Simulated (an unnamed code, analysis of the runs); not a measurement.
# linear C chain: one bond drawn out, part 2 of 4

How fast does the current decay across a gap in a linear C chain?

unnamed code; DFT PBE, plane waves, PAW; relaxation of a chain's period (the session's first sound run).

So far. Step 2 (The relaxed wire): The cell's length comes to 1.283 Å with no moment. Step 3 (The perfect wire): At the computed energy nearest the Fermi level there are 2 channels a spin, and the thermal average gives 2.00 G₀.

## Step 4: The open system, stretch of the bond -0.2 Å, k-mesh 1×1×6

This step: DFT PBE, plane waves, PAW; transmission of a junction in a chain (unnamed code).

System of this step: linear C chain. The cell holds 16 atoms: 16 C. Cell: a = 7.500 Å, b = 7.500 Å, c = 20.320 Å, α = 90.0°, β = 90.0°, γ = 90.0°. Vacuum lies along a and b. The structure's axis is c.

The cell is now read as a scatterer between two semi-infinite leads, named by two sites one period apart. The scattering states in its self-consistent potential are matched to the leads' states at each energy. One point across is taken, as for a wire in vacuum.

input.yaml

```yaml
crystal:
  lattice:
    - [7.5, 0.0, 0.0]
    - [0.0, 7.5, 0.0]
    - [0.0, 0.0, 20.3202488094]
  atoms:
    - { symbol: C, position: [0.5, 0.5, 0.0] }
    - { symbol: C, position: [0.5, 0.5, 0.06311515] }
    - { symbol: C, position: [0.5, 0.5, 0.1262303] }
    - { symbol: C, position: [0.5, 0.5, 0.18934545] }
    - { symbol: C, position: [0.5, 0.5, 0.2524606] }
    - { symbol: C, position: [0.5, 0.5, 0.31557575] }
    - { symbol: C, position: [0.5, 0.5, 0.3786909] }
    - { symbol: C, position: [0.5, 0.5, 0.44180605] }
    - { symbol: C, position: [0.5, 0.5, 0.4950788] }
    - { symbol: C, position: [0.5, 0.5, 0.55819395] }
    - { symbol: C, position: [0.5, 0.5, 0.6213091] }
    - { symbol: C, position: [0.5, 0.5, 0.68442425] }
    - { symbol: C, position: [0.5, 0.5, 0.7475394] }
    - { symbol: C, position: [0.5, 0.5, 0.81065455] }
    - { symbol: C, position: [0.5, 0.5, 0.8737697] }
    - { symbol: C, position: [0.5, 0.5, 0.93688485] }
kpoints:
  mp_grid: { grid: [1, 1, 6] }
scf:
  occupations: { method: fermi_dirac, width: 0.05 }
hamiltonian:
  xc: pbe
output:
  transmission:
    e_range: [-2, 2]
    de: 0.035
    kmesh: [1, 1]
    reduced_basis: true
    leads: [[15, 0]]
  dos: { projected: true, e_range: [-4, 3] }
  write_potential: true
  write_density: true
  volumetric_format: npy
```

Started as:

```console
$ dft run input.yaml --threads 4 --pin off --max-ram 8192MiB --backend cpu --events-out ev --progress --plain --runs-dir out
```

Numbers of over 12 decimals in the logs are rounded to 6 here.

The program printed:

```text
[...]
Crystal: 16 atoms, lattice volume = 1143.014 Å³
Basis set: ecut = 420 eV, 22395 PW (Γ)
Bands: 48, of which v1, the nominal top of the filled ones, is band 32 counted from 1 (31 counted from 0)
Symmetry: 16 space group operations
[...]
k-points: 4 of 6
[...]
SCF iter   1: F=—  HF=-3997.435645 eV  |F-HF|=—  |Δ(HF+E_count)|=         —  Δρ=3.97e-3  dr2=1.76e-1  ethr=1.77e-3  ⟨swp⟩=9.2  Hψ=999  notcnv=0  defer=26
[...]
SCF iter   6: F=-3997.438149 eV  HF=-3997.438149 eV  |F-HF|=1.21e-7  |Δ(HF+E_count)|=   2.24e-6  Δρ=2.00e-6  dr2=4.54e-8  ethr=1.56e-10  ⟨swp⟩=29.5  Hψ=1539  notcnv=0
SCF 1 converged in 6 iterations: F = -3997.438149 eV  dr2 = 4.54e-8
[...]
transmission: 26 of 156 steps passed
transmission: 52 of 156 steps passed
[...]
transmission: 156 of 156 steps passed
WARN: The output density's exchange-correlation potential varies sharply where the density is thin. Do not read a vacuum level from v_tot or v_xc, or from such a field of the output density. On a cell that repeats whose density bears no net charge and no dipole along the vacuum's axis use v_es (v_loc + v_h of the components); under efield.dipole_correction with no amplitude use v_es + v_field, which holds any externa [...]
SCF converged after 6 iterations
Free energy (F): -3997.438149 eV
[...]
Internal energy: -3997.415991 eV  (E = F + TS)
E sigma→0 (E₀):  -3997.427070 eV
Entropy (-TS):   -0.022157 eV (-1.385 meV/atom)
Fermi energy:    -3.745129 eV
[...]
--- Band table (eV) ---
  k-point 0: bands = [... 28 lower, -5.9803, -5.9803, -3.8538, -3.8538, -3.6365, -3.6365, -0.9619, -0.9619, ... 12 higher]
  k-point 1: bands = [... 28 lower, -5.7359, -5.7359, -4.1863, -4.1863, -3.2878, -3.2878, -1.3439, -1.3439, ... 12 higher]
  k-point 2: bands = [... 28 lower, -5.3921, -5.3921, -4.5854, -4.5854, -2.8405, -2.8405, -1.8312, -1.8312, ... 12 higher]
  k-point 3: bands = [... 28 lower, -5.1163, -5.1163, -4.8791, -4.8791, -2.4863, -2.4863, -2.1993, -2.1993, ... 12 higher]
--- Transmission ---
  basis      : 497 plane waves across, 26 finite elements along
  points     : 1, standing for a mesh of 1 x 1
[...]
crystal 0  : C1, at the sites [15, 0], period 1.2825 Å, over 20.52 Å; its Hamiltonian steps by up to 1.7 meV
[...]
filled         : 23.7 meV under the level at which it is neutral
    channels       : 2.000000e0 a spin
[...]
junction   : crystal 0 to crystal 0, -0.11 to 18.93 Å
    transmission   : 1.870103e0 a spin
    error estimate : 1.387922e-4 a spin from the reduction of the transverse basis, at the most 1.394479e-4 at -0.215000 eV
    conductance    : 2.5758e14 S/m² at 300 K (2.5758e14 on every other energy)
    error estimate : 0.0 % from the energy spacing and 0.0 % from band edges of the leads and from resonances (wavevectors taken as independent; lower de), 0.0 % from the reduction of the transverse basis, 0.0 % from the steps of its leads' Hamiltonians or their offsets (lay more layers), 0.0 % from the distance to neutral
    resistance     : 2.5240e-4 Ω µm² beyond half of each lead's own
```

It took 11 s on 4 threads of Intel Xeon Platinum 8488C (Sapphire Rapids), shared host; peak memory 1.6 GiB.

This step gave:

```
energy at zero smearing                                      : -3997.4271 eV
transmission at the energy nearest the Fermi level, one spin : 1.870
step of the lead's Hamiltonian                               : 1.7 meV
conductance of the junction                                  : 1.870 G₀
```

The transmission, one spin by energy, zero at the Fermi level:

```csv
energy (eV),"transmission, one spin"
-2.00,1.76
-1.90,1.76
-1.79,1.77
-1.69,1.77
-1.58,1.78
-1.48,1.79
-1.37,1.80
-1.23,1.81
-1.12,1.82
-1.02,1.83
-0.92,1.84
-0.81,1.84
-0.70,1.85
-0.60,1.86
-0.49,1.86
-0.39,1.87
-0.28,1.87
-0.18,1.87
-0.07,1.87
-0.01,1.87
0.07,1.87
0.17,1.87
0.28,1.87
0.38,1.86
0.48,1.86
0.59,1.85
0.69,1.85
0.80,1.84
0.91,1.84
1.01,1.83
1.11,1.83
1.22,1.83
1.36,1.82
1.47,1.82
1.57,1.81
1.68,1.81
1.78,1.81
1.89,1.81
1.99,1.81
```

The open channels of the lead, one spin stays at 2 for energy from -2 to 1.99 eV.

Projected DOS an atom over height of the atomic layer and energy from the Fermi level. Layers: C C C C C C C C C C C C C C C C (hydrogen named only where alone); broadened by a Gaussian of 0.15 eV, since few k-points sample the long cell.

Ten even steps from '_' (0.062 states/eV) to '@' (0.636 states/eV), each cell a mean:
```
____________..____..____________
::..--__==__--____--__==__--..::
::..--..--..--....--..--..--..::
::::::..--..--....--..--..::::::
::::--::--..--....--..--::--::::
..........__::____::__..........
........::..::____::..::........
::::--::--..==....==..--::--::::
::::--..--..==....==..--..--::::
--::==..++..==....==..++..==::--
::..::__--__--____--__--__::..::
..--__--__::::....::::__--__--..
::++..++..==--::::--==..++..++::
::++..++--::++....++::--++..++::
::++__==--..++....++..--==__++::
::..::::..::::____::::..::::..::
++..**==..**--::::--**..==**..++
**..**++..++++::::++++..++**..**
==..====..==++....++==..====..==
::++--..--++........++--..--++::
--@@##..**@@==----==@@**..##@@--
::@@%%::==@@##....##@@==::%%@@::
```
Columns: height of the atomic layer (Å) from 0 to 19.0 (not evenly spaced); rows upwards: energy from the Fermi level (eV) from -3.98 to 1.47.

By hand: the program gives 2.5758 × 10^14 S/m² over the cell's cross-section of 56.25 Å² = 5.625 × 10^-19 m², so one cell conducts 1.449 × 10^-4 S. Divided by G0 = 2e²/h = 7.748 × 10^-5 S this is 1.87 G0, a resistance of 6.90 kΩ.

The conductance is 1.87 G₀, with 2 channels a spin open in the lead. The lead's Hamiltonian steps by 1.7 meV, which the program lets pass, though it counts in the error estimate.

## Step 5: The open system, stretch of the bond 0.3 Å, k-mesh 1×1×6

The bond is now opened by 0.3 Å, the other bonds kept.

The cell differs from the one that the last finished run ended in (c 20.320 → 20.820 Å).

input.yaml, the sections that differ from step 4:

```yaml
crystal:
  lattice:
    - [7.5, 0.0, 0.0]
    - [0.0, 7.5, 0.0]
    - [0.0, 0.0, 20.8202488094]
  atoms:
    - { symbol: C, position: [0.5, 0.5, 0.0] }
    - { symbol: C, position: [0.5, 0.5, 0.061599434] }
    - { symbol: C, position: [0.5, 0.5, 0.123198869] }
    - { symbol: C, position: [0.5, 0.5, 0.184798303] }
    - { symbol: C, position: [0.5, 0.5, 0.246397738] }
    - { symbol: C, position: [0.5, 0.5, 0.307997172] }
    - { symbol: C, position: [0.5, 0.5, 0.369596606] }
    - { symbol: C, position: [0.5, 0.5, 0.431196041] }
    - { symbol: C, position: [0.5, 0.5, 0.507204525] }
    - { symbol: C, position: [0.5, 0.5, 0.568803959] }
    - { symbol: C, position: [0.5, 0.5, 0.630403394] }
    - { symbol: C, position: [0.5, 0.5, 0.692002828] }
    - { symbol: C, position: [0.5, 0.5, 0.753602262] }
    - { symbol: C, position: [0.5, 0.5, 0.815201697] }
    - { symbol: C, position: [0.5, 0.5, 0.876801131] }
    - { symbol: C, position: [0.5, 0.5, 0.938400566] }
# kpoints, scf, hamiltonian, output: as in step 4
```

The program printed:

```text
[...]
Crystal: 16 atoms, lattice volume = 1171.139 Å³
Basis set: ecut = 420 eV, 22853 PW (Γ)
Bands: 48, of which v1, the nominal top of the filled ones, is band 32 counted from 1 (31 counted from 0)
Symmetry: 16 space group operations
[...]
k-points: 4 of 6
[...]
SCF iter   1: F=—  HF=-3997.747092 eV  |F-HF|=—  |Δ(HF+E_count)|=         —  Δρ=3.55e-3  dr2=1.05e-1  ethr=1.77e-3  ⟨swp⟩=13.2  Hψ=1267  notcnv=0  defer=10
[...]
SCF iter   7: F=-3997.747550 eV  HF=-3997.747550 eV  |F-HF|=4.91e-8  |Δ(HF+E_count)|=   4.12e-7  Δρ=1.26e-6  dr2=2.01e-8  ethr=1.56e-10  ⟨swp⟩=22.5  Hψ=1090  notcnv=0
SCF 1 converged in 7 iterations: F = -3997.747550 eV  dr2 = 2.01e-8
[...]
transmission: 27 of 162 steps passed
transmission: 54 of 162 steps passed
[...]
transmission: 162 of 162 steps passed
[...]
SCF converged after 7 iterations
Free energy (F): -3997.747550 eV
[...]
Internal energy: -3997.736148 eV  (E = F + TS)
E sigma→0 (E₀):  -3997.741849 eV
Entropy (-TS):   -0.011402 eV (-0.713 meV/atom)
Fermi energy:    -3.860698 eV
[...]
--- Band table (eV) ---
  k-point 0: bands = [... 28 lower, -5.9217, -5.9217, -4.0198, -4.0198, -3.7018, -3.7018, -1.2934, -1.2934, ... 12 higher]
  k-point 1: bands = [... 28 lower, -5.7329, -5.7329, -4.2870, -4.2870, -3.4195, -3.4195, -1.6038, -1.6038, ... 12 higher]
  k-point 2: bands = [... 28 lower, -5.4333, -5.4333, -4.6411, -4.6411, -3.0202, -3.0202, -2.0381, -2.0381, ... 12 higher]
  k-point 3: bands = [... 28 lower, -5.2184, -5.2184, -4.8735, -4.8735, -2.7348, -2.7348, -2.3361, -2.3361, ... 12 higher]
--- Transmission ---
  basis      : 497 plane waves across, 27 finite elements along
  points     : 1, standing for a mesh of 1 x 1
[...]
filled         : 31.7 meV over the level at which it is neutral
    channels       : 2.000000e0 a spin
[...]
junction   : crystal 0 to crystal 0, -0.11 to 19.43 Å
    transmission   : 1.696692e0 a spin
[...]
conductance    : 2.3369e14 S/m² at 300 K (2.3369e14 on every other energy)
[...]
resistance     : 6.4937e-4 Ω µm² beyond half of each lead's own
```

The job ended after 11 s (4 threads; peak memory 1.6 GiB; 39 s of CPU time).

This step gave:

| Quantity | Value |
| --- | --- |
| energy at zero smearing | -3997.7418 eV |
| transmission at the energy nearest the Fermi level, one spin | 1.697 |
| step of the lead's Hamiltonian | 2.6 meV |
| conductance of the junction | 1.697 G₀ |

Table of transmission, one spin by energy, zero at the Fermi level:

energy (eV), transmission, one spin and a bar from the least value:
```
    -2.00       1.47 
    -1.90       1.48 #
    -1.79       1.49 ##
    -1.69       1.50 ###
    -1.58       1.51 #####
    -1.48       1.52 #######
    -1.37       1.54 #########
    -1.23       1.56 ############
    -1.12       1.58 ##############
    -1.02       1.59 ################
    -0.92       1.61 ###################
    -0.81       1.63 #####################
    -0.70       1.65 #######################
    -0.60       1.66 #########################
    -0.49       1.67 ###########################
    -0.39       1.68 ############################
    -0.28       1.69 #############################
    -0.18       1.69 ##############################
    -0.07       1.70 ##############################
    -0.01       1.70 ##############################
     0.07       1.70 ##############################
     0.17       1.69 ##############################
     0.28       1.69 #############################
     0.38       1.69 #############################
     0.48       1.68 ############################
     0.59       1.67 ###########################
     0.69       1.67 ##########################
     0.80       1.66 #########################
     0.91       1.65 ########################
     1.01       1.64 #######################
     1.11       1.64 ######################
     1.22       1.63 #####################
     1.36       1.62 ####################
     1.47       1.62 ####################
     1.57       1.62 ###################
     1.68       1.61 ###################
     1.78       1.61 ###################
     1.89       1.61 ###################
     1.99       1.61 ###################
```

Projected DOS an atom over height of the atomic layer and energy from the Fermi level. Layers: C C C C C C C C C C C C C C C C (hydrogen named only where alone); broadened by a Gaussian of 0.15 eV, since few k-points sample the long cell.

Ten even steps from '_' (0.024 states/eV) to '@' (0.646 states/eV), each cell a mean:
```
__..__..____....____..__..______
::__--__--__----__--__--__::....
==..++..++..++++..++..++..==::::
--::==..==..====..==..==::--::::
--::==::==..++++..==::==::------
....::..::__::::__::..::........
::..::..::..::::..::..::..::....
--::==::==..++++..==::==::------
==::++..++..++++..++..++::==----
==..++..++..++++..++..++..==----
......__::__::::__::__..........
..==__==..::----::..==__==..----
::##..**----****----**..##::++++
..##..++++..####..++++..##..++++
..--__::::__----__::::__--..::::
++..--==__==----==__==--..++....
@@::++%%..**####**..%%++::@@----
##::--##::--####--::##--::##::::
::::--::..--------..::--::::::::
..++@@--::@@****@@::--@@++..%%%%
..==@@==..##%%%%##..==@@==..%%%%
____::..__..::::..__..::____::::
```
Columns: height of the atomic layer (Å) from 1.28 to 20.8 (not evenly spaced); rows upwards: energy from the Fermi level (eV) from -3.98 to 1.47.

The conductance is 1.70 G₀, with 2 channels a spin open in the lead. The conductance is 0.91 times that of the last run that gave one. The lead's Hamiltonian steps by 2.6 meV, which the program lets pass, though it counts in the error estimate.

## Step 6: Landauer integrals

This step: Landauer integrals over the computed T(E), interpolated linearly between its energies (analysis of the runs above).

Conductance and thermopower are moments of T(E) over the thermal window; sliding the window along E stands for a gate that leaves T(E) rigid.

Numbers from this step:

- conductance at 300 K, interpolated from T(E): 1.696 G₀
- thermopower at 300 K: -0.008357 μV/K
- Lorenz number over L0: 0.9990

T(E) held rigid; rough near sharp steps of T(E). Conductance at 300 K against shift of the leads' level:

shift of the leads' level (eV), conductance at 300 K (G₀) and a bar from the least value:
```
    -1.65       1.50 
    -1.55       1.51 ##
    -1.40       1.53 #####
    -1.30       1.55 #######
    -1.20       1.56 ##########
    -1.10       1.58 ############
    -0.95       1.61 ################
    -0.85       1.62 ###################
    -0.75       1.64 #####################
    -0.65       1.65 #######################
    -0.50       1.67 ##########################
    -0.40       1.68 ###########################
    -0.30       1.69 #############################
    -0.15       1.69 ##############################
    -0.05       1.70 ##############################
     0.05       1.70 ##############################
     0.15       1.69 ##############################
     0.30       1.69 #############################
     0.40       1.68 ############################
     0.50       1.68 ###########################
     0.65       1.67 ##########################
     0.75       1.66 #########################
     0.85       1.65 ########################
     0.95       1.65 #######################
     1.10       1.64 #####################
     1.20       1.63 ####################
     1.30       1.63 ###################
     1.40       1.62 ###################
     1.55       1.62 ##################
     1.65       1.61 #################
```

T(E) held rigid; rough near sharp steps of T(E). Table of thermopower at 300 K by shift of the leads' level:

shift of the leads' level (eV), thermopower at 300 K (μV/K) and a bar from the least value:
```
    -1.65     -0.532 #######
    -1.55     -0.614 #####
    -1.45     -0.686 ###
    -1.40     -0.717 ##
    -1.30     -0.765 #
    -1.20     -0.793 
    -1.10     -0.799 
    -1.05     -0.793 
    -0.95     -0.767 #
    -0.85     -0.721 ##
    -0.75     -0.659 ####
    -0.65     -0.584 ######
    -0.60     -0.543 #######
    -0.50     -0.455 #########
    -0.40     -0.364 ############
    -0.30     -0.271 ##############
    -0.20     -0.179 #################
    -0.15     -0.135 ##################
    -0.05     -0.049 ####################
     0.05      0.030 ######################
     0.15      0.101 ########################
     0.20      0.134 #########################
     0.30      0.192 ###########################
     0.40      0.239 ############################
     0.50      0.276 #############################
     0.60      0.301 ##############################
     0.65      0.310 ##############################
     0.75      0.319 ##############################
     0.85      0.319 ##############################
     0.95      0.309 ##############################
     1.05      0.290 #############################
     1.10      0.279 #############################
     1.20      0.250 ############################
     1.30      0.218 ###########################
     1.40      0.182 ##########################
     1.45      0.163 ##########################
     1.55      0.125 #########################
     1.65      0.088 ########################
```

The two levels move by half the bias each and T(E) is held rigid. Table of current from the zero-bias T(E) by bias:

```csv
bias (V),current from the zero-bias T(E) (μA)
0.000,0
0.100,13.1
0.200,26.3
0.300,39.4
0.400,52.5
0.500,65.6
0.600,78.7
0.700,91.8
0.800,105
0.900,118
1.000,131
1.100,144
1.200,157
1.300,170
1.400,182
1.500,195
1.600,208
1.700,221
1.800,233
1.900,246
2.000,259
```

By hand, Mott's formula: S = −(π²k²T/3e) d ln T/dE, and π²k²T/3e = 7.33 μV/K × eV at 300 K. The computed T is 1.70 at -0.075 eV and 1.70 at +0.065 eV, so d ln T/dE ≈ 0.00160 per eV and S ≈ -0.0117 μV/K, against -0.00836 from the integrals.

The thermopower is -0.00836 μV/K. The Lorenz ratio is 1.00, where the Wiedemann-Franz law gives 1. Moving the level by up to 0.1 eV either way gives -0.091 to 0.067 μV/K.

(Continued in part 3 of 4.)

[Logs are printed without paths, hosts, clocks, repeated set-up lines and the standing remarks that a program may print on its own settings, such as how far it seeks lower states.]

[Hosts, paths, dates, database ids (printed as entryN), source tags and the programs' standing remarks are cut or masked in the printed files.]
